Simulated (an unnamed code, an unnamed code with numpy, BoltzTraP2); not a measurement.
## K3SF (invented, antiperovskite type): Seebeck coefficient, 300 K against p-type doping, fitted and tested on a withheld row

System: K3SF (invented, antiperovskite type), 1 F, 1 S and 3 K in the cell, space group Pm-3m. Cell as run: a = 5.873, b = 5.873, c = 5.873 Å, angles 90.0, 90.0, 90.0°, 5 atoms. From the study “Carriers in K3SF (invented, antiperovskite type)”.

Method: DFT PBEsol, scalar-relativistic, plane waves, PAW (unnamed code). Settings shared by all rows: cutoff 420 eV. Semilocal functionals usually give gaps that are too small, and light masses that are too light along with them. The structure was built on a prototype and is not known to exist; its stability against other structures was not tested. Without spin–orbit coupling the valence top is threefold; the coupling would split off one band and change the heavy-hole masses.

Boltzmann transport in rigid bands with a constant relaxation time, without phonon drag. Mean of the diagonal.

Computed values, one withheld:

| p-type doping (cm⁻³) | Seebeck coefficient, 300 K (μV/K) |
| --- | --- |
| 1.000e17 | 933.6 |
| 1.000e18 | 735.2 |
| 3.000e18 | 640.6 |
| 1.000e19 | ? |
| 3.000e19 | 442.9 |
| 1.000e20 | 341.0 |
| 3.000e20 | 251.5 |
| 1.000e21 | 162.9 |

Fit the rows given and predict the Seebeck coefficient, 300 K at p-type doping = 1.000e19 cm⁻³.

**Law.** For a non-degenerate semiconductor the Seebeck coefficient moves by (k/e) ln 10 = 198 μV/K for each decade of carriers, a straight line in log10 n. Only rows with |S| over 200 μV/K (a picked bound, near the onset of degeneracy) and past any maximum of |S| are used. In symbols, S = c0 + c1 log10 n, with Seebeck coefficient, 300 K in μV/K.

**Fit.** Least squares on 6 rows: the means are 18.9052 for log10 n and 557.467 for the value; the sums about the means are Sxx = 8.62863 and Sxy = -1696.51. So c1 = Sxy/Sxx = -196.614 and c0 = 557.467 − c1 × 18.9052 = 4274.48.

```
p-type doping (cm⁻³)  log10 n  computed     fit  computed − fit
            1.000e17       17     933.6  932.04            1.56
            1.000e18       18     735.2  735.43           -0.23
            3.000e18   18.477     640.6  641.64           -1.04
            3.000e19   19.477     442.9  445.03           -2.13
            1.000e20       20     341.0  342.20           -1.20
            3.000e20   20.477     251.5  248.42            3.08
```

The slope is -197 μV/K a decade, 99 % of the non-degenerate 198.

**Prediction.** At p-type doping = 1.000e19 cm⁻³, log10 n = 19, so the law predicts 538.81 μV/K. The computed value is 537.0 μV/K, 1.81 below the prediction (0.3 % of it). The row lies between fitted rows, so this is an interpolation. The miss is about equal to the rms residual of the fit, 1.78.

Wall times in the study that this comes from, which may hold more runs than are used here (unnamed code, PBEsol, K3SF, 5 atoms, cutoff 420 eV), all on 4 threads of Arm Neoverse V2, shared host:

| run | k-mesh | dense mesh | runs | wall time |
| --- | --- | --- | --- | --- |
| SCF | 4×4×4 | – | 1 | 1.2 s |
| cell relaxation | 4×4×4 | – | 1 | 9.2 s |
| cell relaxation | 6×6×6 | – | 2 | 3.6 to 3.8 s each |
| SCF, dense-mesh levels and bands, from a saved state | 6×6×6 | 8×8×8 | 1 | 5.1 s |
| SCF and states at listed k-points, from a saved state | 6×6×6 | – | 1 | 7 s |

[Launcher and loader lines and one remark on files are left out of these logs.]

[Logs are printed without paths, hosts, clocks, repeated set-up lines and the standing remarks that a program may print on its own settings, such as how far it seeks lower states.]

[Hosts, paths, dates, database ids (printed as entryN), source tags and the programs' standing remarks are cut or masked in the printed files.]
